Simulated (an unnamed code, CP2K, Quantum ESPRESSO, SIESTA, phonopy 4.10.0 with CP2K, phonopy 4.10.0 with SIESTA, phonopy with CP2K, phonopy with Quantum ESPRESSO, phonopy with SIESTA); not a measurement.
# ZrSeS (P3m1): modes at Γ in several programs, part 3 of 3

Is this structure of ZrSeS (P3m1) stable at the zone centre, and do the programs agree?

unnamed code; DFT LDA, scalar-relativistic, plane waves, PAW (first level; the others are named where they enter).

So far, highest optical zone-centre mode (no LO-TO term) (cm⁻¹): step 6 (reference phonons by linear response, LDA) 324; step 9 (from forces to phonons, Quantum ESPRESSO LDA (own cell)) 324.

## Step 12: Displaced cells, SIESTA LDA DZP (own cell)

Level of this step: DFT LDA, numerical atomic orbitals (DZP), PseudoDojo norm-conserving pseudopotentials converted to PSML (SIESTA).

In this tall cell the chosen directions point almost along c, so the in-plane shifts are only some thousandths of an Å and the in-plane and shear modes carry more noise.

Input file forces.py:

```python
import os
import numpy as np
from ase.io import read, write
from ase.units import Rydberg
from ase.calculators.siesta import Siesta
from ase.calculators.siesta.parameters import Species
from glob import glob

def calculator(label):
    return Siesta(label='siesta', directory=label, command='mpirun -n 2 siesta < PREFIX.fdf > PREFIX.out', xc='PW92', basis_set='DZP',
                  energy_shift=0.002 * Rydberg, mesh_cutoff=400 * Rydberg, spin='non-polarized', pseudo_path=os.path.abspath('pseudo'), symlink_pseudos=True,
                  species=[Species(symbol=e, basis_set='DZP', pseudopotential=e + '.psml') for e in ['Zr', 'S', 'Se']],
                  fdf_arguments={'kgrid.MonkhorstPack': ['9 0 0 0.0', '0 9 0 0.0', '0 0 1 0.0'], 'SCF.DM.Tolerance': 1e-6, 'MaxSCFIterations': 200, 'SCF.MustConverge': True,
                                 'ElectronicTemperature': '0.01 eV', 'SCF.Mixer.Weight': 0.2, 'SCF.Mixer.History': 8, 'Diag.ParallelOverK': True})

forces = []
for name in sorted(glob('POSCAR-*')):
    atoms = read(name, format='vasp')
    atoms.calc = calculator(name.replace('POSCAR', 'disp'))
    forces.append(atoms.get_forces())
    print(name, 'energy', round(atoms.get_potential_energy(), 6), 'eV  largest force', round(float(abs(forces[-1]).max()), 5), 'eV/A', flush=True)
np.save('forces.npy', np.array(forces))
```

Input file POSCAR:

```
Zr S  Se
 1.0000000000000000
     3.6773975760885045    0.0000000000000000    0.0000000000000000
    -1.8386987880442522    3.1847197207079629    0.0000000000000000
     0.0000000000000000    0.0000000000000000   30.0000000000000000
 Zr  S   Se 
   1   1   1
Direct
  0.0000000000000000  0.0000000000000000  0.3352695000000000
  0.3333333333333334  0.6666666666666666  0.3814960000000000
  0.6666666666666667  0.3333333333333333  0.2798879000000000
```

Input file displace.py:

```python
import phonopy
from phonopy.interface.calculator import read_crystal_structure, write_supercells_with_displacements

cell, info = read_crystal_structure('POSCAR', interface_mode='vasp')
ph = phonopy.Phonopy(cell, supercell_matrix=[1, 1, 1], primitive_matrix='P')
ph.generate_displacements(distance=0.02)
write_supercells_with_displacements('vasp', ph.supercell, ph.supercells_with_displacements)
ph.save('phonopy_disp.yaml')
print(len(ph.supercells_with_displacements), 'displaced supercells of', len(ph.supercell), 'atoms')
```

The run is started by

```sh
$ python displace.py
$ python forces.py
```

Output:

```text
POSCAR-001 energy -4980.666448 eV  largest force 0.29402 eV/A
POSCAR-002 energy -4980.666448 eV  largest force 0.29606 eV/A
POSCAR-003 energy -4980.667526 eV  largest force 0.18511 eV/A
POSCAR-004 energy -4980.66752 eV  largest force 0.18671 eV/A
POSCAR-005 energy -4980.667549 eV  largest force 0.18355 eV/A
POSCAR-006 energy -4980.667604 eV  largest force 0.17824 eV/A
```

The largest force components lie between 0.18 and 0.30 eV/Å.

## Step 13: Force constants by phonopy, SIESTA LDA DZP (own cell)

Input file phonons.py:

```python
import numpy as np
import phonopy

ph = phonopy.load('phonopy_disp.yaml', produce_fc=False, is_nac=False)
f = np.load('forces.npy')
ph.forces = f - f.mean(axis=1, keepdims=True)
ph.produce_force_constants()
ph.symmetrize_force_constants()
ph.run_qpoints([[0, 0, 0]])
print('THz', np.round(ph.qpoints.frequencies[0], 3))
ph.set_irreps([0, 0, 0], degeneracy_tolerance=0.05)
ph.show_irreps()
```

The run is started by

```sh
$ python phonons.py
```

Output:

```text
THz [-0.    -0.     0.     3.073  3.073  6.78   6.782  6.782  9.665]

-------------------------------
  Irreducible representations
-------------------------------
q-point: [0. 0. 0.]
Point group: 3m
Point group at q-point: 3m

Original rotation matrices:

     1         2         3         4         5         6
 --------  --------  --------  --------  --------  --------
  1  0  0   0 -1  0  -1  1  0   0 -1  0  -1  1  0   1  0  0
  0  1  0   1 -1  0  -1  0  0  -1  0  0   0  1  0   1 -1  0
  0  0  1   0  0  1   0  0  1   0  0  1   0  0  1   0  0  1

Transformation matrix:

 1.000  0.000  0.000
 0.000  1.000  0.000
 0.000  0.000  1.000

Rotation matrices after transformation matrix:

     E        C3        C3        sgv       sgv       sgv
 --------  --------  --------  --------  --------  --------
  1  0  0   0 -1  0  -1  1  0   0 -1  0  -1  1  0   1  0  0
  0  1  0   1 -1  0  -1  0  0  -1  0  0   0  1  0   1 -1  0
  0  0  1   0  0  1   0  0  1   0  0  1   0  0  1   0  0  1

Character table:

  1 (  -0.000): Not found. Try adjusting tolerance value in IRREPS.
    ( 3,   0.0) ( 0,   0.0) ( 0,   0.0) ( 1,   0.0) ( 1,   0.0) ( 1,   0.0)

  4 (   3.073): E
    ( 2,   0.0) ( 1, 180.0) ( 1, 180.0) ( 0,   0.0) ( 0,   0.0) ( 0,   0.0)

  6 (   6.780): Not found. Try adjusting tolerance value in IRREPS.
    ( 3,   0.0) ( 0,   0.0) ( 0,   0.0) ( 1,   0.0) ( 1,   0.0) ( 1,   0.0)

  9 (   9.665): A1
    ( 1,   0.0) ( 1,   0.0) ( 1,   0.0) ( 1,   0.0) ( 1,   0.0) ( 1,   0.0)
```

Worked out from the results:

```yaml
highest_optical_zone_centre_mode_no_lo_to_term: 322.4 cm⁻¹
lowest_optical_zone_centre_mode: 102.5 cm⁻¹
```

No LO-TO term; unit eigenvectors of the mass-weighted matrix. Modes at Γ, with each element's share of the kinetic energy:

```csv
mode,frequency (cm⁻¹),Zr %,S %,Se %
1,0.0,45,16,39
2,0.0,45,16,39
3,0.0,45,16,39
4,102.5,49,0,51
5,102.5,49,0,51
6,226.1,24,15,61
7,226.2,6,84,10
8,226.2,6,84,10
9,322.4,31,69,0
```

Displacements in mode 5 (102.5 cm⁻¹), the largest set to 1:
```
Zr1  0.00 -0.91  0.00
S2   0.00  0.11  0.00
Se3 -0.01  1.00  0.00
```

Displacements in mode 6 (226.1 cm⁻¹), the largest set to 1:
```
Zr1  0.00  0.00 -0.59
S2   0.00  0.00 -0.79
Se3  0.00  0.00  1.00
```

The highest optical mode goes from 323.8 cm⁻¹ in the first level to 322.4 cm⁻¹, in a cell 1.1 % larger.

## Step 14: The two compared: unnamed-code LDA and SIESTA LDA DZP (own cell)

Modes are paired by rank here, not by symmetry.

Worked out from the results:

```yaml
root_mean_square_difference: 9.51 cm⁻¹
largest_difference: 15.86 cm⁻¹
```

Mode numbers are those of the first run; the acoustic modes at Γ are left out. Frequencies side by side, by row:

```csv
q (reciprocal lattice),mode,unnamed-code LDA (cm⁻¹),SIESTA LDA DZP (own cell) (cm⁻¹)
0 0 0,4,118.4,102.5
0 0 0,5,118.4,102.5
0 0 0,6,228.8,226.1
0 0 0,7,228.8,226.2
0 0 0,8,231.1,226.2
0 0 0,9,323.8,322.4
```

The largest difference on the solved modes is 15.9 cm⁻¹, 4.9 % of the first level's highest frequency, between 118 and 102 cm⁻¹ as paired by rank.

## Step 15: Atoms to rest in the given cell, CP2K LDA DZVP-MOLOPT-SR-GTH

The cell is kept, and the atoms are brought to rest at this level, so that the force constants belong to its own geometry. Gaussian orbitals (DZVP-MOLOPT-SR-GTH) carry the states and a plane-wave grid the density; both limit the forces.

This step: DFT LDA, Gaussian and plane waves, DZVP-MOLOPT-SR-GTH basis, GTH pseudopotentials (CP2K 2026.2).

Input file relax.py:

```python
import os
import numpy as np
from ase.io import read, write
from ase.units import Rydberg
from ase.calculators.cp2k import CP2K
from ase.constraints import FixSymmetry
from ase.optimize import BFGS

INP = '''&FORCE_EVAL
 &DFT
  &XC
   &XC_FUNCTIONAL PADE
   &END
  &END
  &MGRID
   REL_CUTOFF 60
  &END
  &QS
   EPS_DEFAULT 1E-12
  &END
  &KPOINTS
   SCHEME MONKHORST-PACK 9 9 1
   GAMMA_CENTERED T
  &END
  &SCF
   EPS_SCF 2E-8
   SCF_GUESS ATOMIC
   ADDED_MOS 8
   &DIAGONALIZATION
   &END
   &MIXING
    METHOD BROYDEN_MIXING
    ALPHA 0.2
    NBUFFER 10
   &END
   &SMEAR
    METHOD FERMI_DIRAC
    ELECTRONIC_TEMPERATURE 300
   &END
  &END
 &END
&END'''

def calculator(label):
    return CP2K(command='mpirun -n 2 cp2k.psmp -s', label=label, xc=None, basis_set='DZVP-MOLOPT-SR-GTH', basis_set_file='BASIS_MOLOPT',
                potential_file='GTH_POTENTIALS', pseudo_potential='GTH-PADE', cutoff=400 * Rydberg, max_scf=200,
                stress_tensor=False, print_level='MEDIUM', inp=INP)

atoms = read('POSCAR')
atoms.set_constraint(FixSymmetry(atoms, symprec=1e-3))
atoms.calc = calculator('relax')
opt = BFGS(atoms, trajectory='relax.traj')
if not opt.run(fmax=0.002, steps=80):
    raise RuntimeError('relaxation not converged')
print('cell', atoms.cell.cellpar().round(4), 'volume per atom', round(atoms.get_volume() / len(atoms), 4))
```

Input file POSCAR:

```
Zr S  Se
 1.0000000000000000
     3.6573243547212995    0.0000000000000000   -0.0000000000000000
    -1.8286621773606497    3.1673358010681749   -0.0000000000000000
    -0.0000000000000000   -0.0000000000000000   30.0000000000000000
 Zr  S   Se 
   1   1   1
Direct
 -0.0000000000000000 -0.0000000000000000  0.3348934901196732
  0.3333333333333333  0.6666666666666666  0.3809683632982592
  0.6666666666666665  0.3333333333333333  0.2808048132820675
```

The run is started by

```sh
$ python relax.py
```

Output:

```text
[clock times left out]
Step          Energy          fmax
BFGS:    0    -1824.921257        0.033185
BFGS:    1    -1824.921277        0.022006
BFGS:    2    -1824.921293        0.002102
BFGS:    3    -1824.921293        0.001792
cell [  3.6573   3.6573  30.      90.      90.     120.    ] volume per atom 115.8397
```

Hardly anything moved in the relaxation; the energy changed by under 0.2 meV an atom.

Numbers from this step:

```yaml
area_per_atom: 3.861 Å²
```

The free energy falls by 0.0 meV an atom, and the optimiser's largest gradient ends at 0.002 eV/Å.

## Step 16: Forces on displaced atoms, CP2K LDA DZVP-MOLOPT-SR-GTH

In this tall cell the chosen directions point almost along c, so the in-plane shifts are only some thousandths of an Å and the in-plane and shear modes carry more noise.

Input file forces.py:

```python
import os
import numpy as np
from ase.io import read, write
from ase.units import Rydberg
from ase.calculators.cp2k import CP2K
from glob import glob

INP = '''&FORCE_EVAL
 &DFT
  &XC
   &XC_FUNCTIONAL PADE
   &END
  &END
  &MGRID
   REL_CUTOFF 60
  &END
  &QS
   EPS_DEFAULT 1E-12
  &END
  &KPOINTS
   SCHEME MONKHORST-PACK 9 9 1
   GAMMA_CENTERED T
  &END
  &SCF
   EPS_SCF 2E-8
   SCF_GUESS ATOMIC
   ADDED_MOS 8
   &DIAGONALIZATION
   &END
   &MIXING
    METHOD BROYDEN_MIXING
    ALPHA 0.2
    NBUFFER 10
   &END
   &SMEAR
    METHOD FERMI_DIRAC
    ELECTRONIC_TEMPERATURE 300
   &END
  &END
 &END
&END'''

def calculator(label):
    return CP2K(command='mpirun -n 2 cp2k.psmp -s', label=label, xc=None, basis_set='DZVP-MOLOPT-SR-GTH', basis_set_file='BASIS_MOLOPT',
                potential_file='GTH_POTENTIALS', pseudo_potential='GTH-PADE', cutoff=400 * Rydberg, max_scf=200,
                stress_tensor=False, print_level='MEDIUM', inp=INP)

forces = []
for name in sorted(glob('POSCAR-*')):
    atoms = read(name, format='vasp')
    atoms.calc = calculator(name.replace('POSCAR', 'disp'))
    forces.append(atoms.get_forces())
    print(name, 'energy', round(atoms.get_potential_energy(), 6), 'eV  largest force', round(float(abs(forces[-1]).max()), 5), 'eV/A', flush=True)
    atoms.calc.close()
np.save('forces.npy', np.array(forces))
```

Input file POSCAR:

```
Zr S  Se
 1.0000000000000000
     3.6573243767439396    0.0000000000000000    0.0000000000000000
    -1.8286621883719694    3.1673358201403392    0.0000000000000000
     0.0000000000000000    0.0000000000000000   30.0000000000000000
 Zr  S   Se 
   1   1   1
Direct
  0.0000000000000000  0.0000000000000000  0.3349408000000000
  0.3333333333333333  0.6666666666666665  0.3809376000000000
  0.6666666666666666  0.3333333333333333  0.2807886000000000
```

displace.py is that of step 12.

The run is started by

```sh
$ python displace.py
$ python forces.py
```

Output:

```text
POSCAR-001 energy -1824.91817 eV  largest force 0.31328 eV/A
POSCAR-002 energy -1824.918179 eV  largest force 0.31296 eV/A
POSCAR-003 energy -1824.919386 eV  largest force 0.18887 eV/A
POSCAR-004 energy -1824.919424 eV  largest force 0.18829 eV/A
POSCAR-005 energy -1824.91936 eV  largest force 0.19599 eV/A
POSCAR-006 energy -1824.919314 eV  largest force 0.19596 eV/A
```

The largest force components lie between 0.19 and 0.31 eV/Å.

## Step 17: From forces to phonons, CP2K LDA DZVP-MOLOPT-SR-GTH

phonons.py is that of step 13.

The run is started by

```sh
$ python phonons.py
```

Output:

```text
THz [-0.     0.     0.     3.595  3.595  6.936  6.936  7.031  9.787]

-------------------------------
  Irreducible representations
-------------------------------
q-point: [0. 0. 0.]
Point group: 3m
Point group at q-point: 3m

Original rotation matrices:

     1         2         3         4         5         6
 --------  --------  --------  --------  --------  --------
  1  0  0   0 -1  0  -1  1  0   0 -1  0  -1  1  0   1  0  0
  0  1  0   1 -1  0  -1  0  0  -1  0  0   0  1  0   1 -1  0
  0  0  1   0  0  1   0  0  1   0  0  1   0  0  1   0  0  1

Transformation matrix:

 1.000  0.000  0.000
 0.000  1.000  0.000
 0.000  0.000  1.000

Rotation matrices after transformation matrix:

     E        C3        C3        sgv       sgv       sgv
 --------  --------  --------  --------  --------  --------
  1  0  0   0 -1  0  -1  1  0   0 -1  0  -1  1  0   1  0  0
  0  1  0   1 -1  0  -1  0  0  -1  0  0   0  1  0   1 -1  0
  0  0  1   0  0  1   0  0  1   0  0  1   0  0  1   0  0  1

Character table:

  1 (  -0.000): Not found. Try adjusting tolerance value in IRREPS.
    ( 3,   0.0) ( 0,   0.0) ( 0,   0.0) ( 1,   0.0) ( 1,   0.0) ( 1,   0.0)

  4 (   3.595): E
    ( 2,   0.0) ( 1, 180.0) ( 1, 180.0) ( 0,   0.0) ( 0,   0.0) ( 0,   0.0)

  6 (   6.936): E
    ( 2,   0.0) ( 1, 180.0) ( 1, 180.0) ( 0,   0.0) ( 0,   0.0) ( 0,   0.0)

  8 (   7.031): A1
    ( 1,   0.0) ( 1,   0.0) ( 1,   0.0) ( 1,   0.0) ( 1,   0.0) ( 1,   0.0)

  9 (   9.787): A1
    ( 1,   0.0) ( 1,   0.0) ( 1,   0.0) ( 1,   0.0) ( 1,   0.0) ( 1,   0.0)
```

Worked out from the results:

```
highest optical zone-centre mode (no LO-TO term) : 326.4 cm⁻¹
lowest optical zone-centre mode                  : 119.9 cm⁻¹
```

No LO-TO term; unit eigenvectors of the mass-weighted matrix. Modes at Γ, with each element's share of the kinetic energy:

```csv
mode,frequency (cm⁻¹),Zr %,S %,Se %
1,0.0,45,16,39
2,0.0,45,16,39
3,0.0,45,16,39
4,119.9,48,0,51
5,119.9,48,0,51
6,231.4,7,84,9
7,231.4,7,84,9
8,234.5,22,18,60
9,326.5,33,66,1
```

The highest optical mode goes from 323.8 cm⁻¹ in the first level to 326.4 cm⁻¹ in the same cell.

## Step 18: Side by side: unnamed-code LDA and CP2K LDA DZVP-MOLOPT-SR-GTH 400

Modes are paired by rank here, not by symmetry.

Numbers from this step:

- root-mean-square difference: 2.48 cm⁻¹
- largest difference: 3.47 cm⁻¹

Mode numbers are those of the first run; the acoustic modes at Γ are left out. Frequencies side by side, by row:

```csv
q (reciprocal lattice),mode,unnamed-code LDA (cm⁻¹),CP2K LDA DZVP-MOLOPT-SR-GTH 400 (cm⁻¹)
0 0 0,4,118.4,119.9
0 0 0,5,118.4,119.9
0 0 0,6,228.8,231.4
0 0 0,7,228.8,231.4
0 0 0,8,231.1,234.5
0 0 0,9,323.8,326.4
```

The largest difference on the solved modes is 3.5 cm⁻¹, 1.1 % of the first level's highest frequency, between 231 and 235 cm⁻¹ as paired by rank.

## Step 19: The ladder

Results are set side by side.

Optical modes at the zone centre, no LO-TO term. Levels:

```csv
level,volume (Å³/atom),highest (cm⁻¹),median (cm⁻¹),lowest optical (cm⁻¹),imaginary modes,CPU time (s)
unnamed-code LDA,115.8,323.8,228.8,118.4,0,347.1
Quantum ESPRESSO LDA JTH PAW 40 (own cell),115.7,324.1,229.5,119.2,0,-
SIESTA LDA DZP (own cell),117.1,322.4,226.2,102.5,0,-
CP2K LDA DZVP-MOLOPT-SR-GTH 400,115.8,326.4,231.4,119.9,0,-
```

The highest mode spans 322.4 to 326.4 cm⁻¹ over the rows.

## Step 20: Outcome

```yaml
space_group_after_relaxation: P3m1
area_per_atom: 3.86 Å²
gap_on_the_k_mesh: 0.529 eV
highest_and_lowest_optical_mode_dft_lda: 324 and 118 cm⁻¹
highest_and_lowest_optical_mode_quantum_espresso_lda_jth_paw_40_own_cell: 324 and 119 cm⁻¹
highest_and_lowest_optical_mode_siesta_lda_dzp_own_cell: 322 and 102 cm⁻¹
highest_and_lowest_optical_mode_cp2k_lda_dzvp_molopt_sr_gth_400: 326 and 120 cm⁻¹
highest_optical_zone_centre_mode_no_lo_to_term_first_level: 323.8 cm⁻¹
```

With unnamed-code LDA the optical modes of ZrSeS at the zone centre run from 118 to 324 cm⁻¹, so it is stable at Γ. In the first level's cell, CP2K LDA DZVP-MOLOPT-SR-GTH 400 misses unnamed-code LDA by 0.77 % of its highest frequency (root mean square). Each in its own relaxed cell, Quantum ESPRESSO LDA JTH PAW 40 misses unnamed-code LDA by 0.22 %, and SIESTA LDA DZP, the farthest, misses it by 2.9 % of its highest frequency (root mean square). Of the further levels Quantum ESPRESSO LDA JTH PAW 40 (own cell) and CP2K LDA DZVP-MOLOPT-SR-GTH 400 stand closest, 0.58 % apart by the same measure. Where modes are paired by rank, a crossing of modes can hide larger changes than these shares show. No row of the table has an imaginary mode at the zone centre; other wavevectors were not solved. These are harmonic frequencies at zero temperature: anharmonic shifts and linewidths and thermal expansion are left out. The sheet is repeated along c with vacuum between and no cut of the Coulomb interaction. The sheet was typed on a prototype.

[Host names and launcher messages were left out of these logs when they were recorded.]

[Logs are printed without paths, hosts, clocks, repeated set-up lines and the standing remarks that a program may print on its own settings, such as how far it seeks lower states.]

[Hosts, paths, dates, database ids (printed as entryN), source tags and the programs' standing remarks are cut or masked in the printed files.]

[This study's Quantum ESPRESSO runs used version 7.5.]
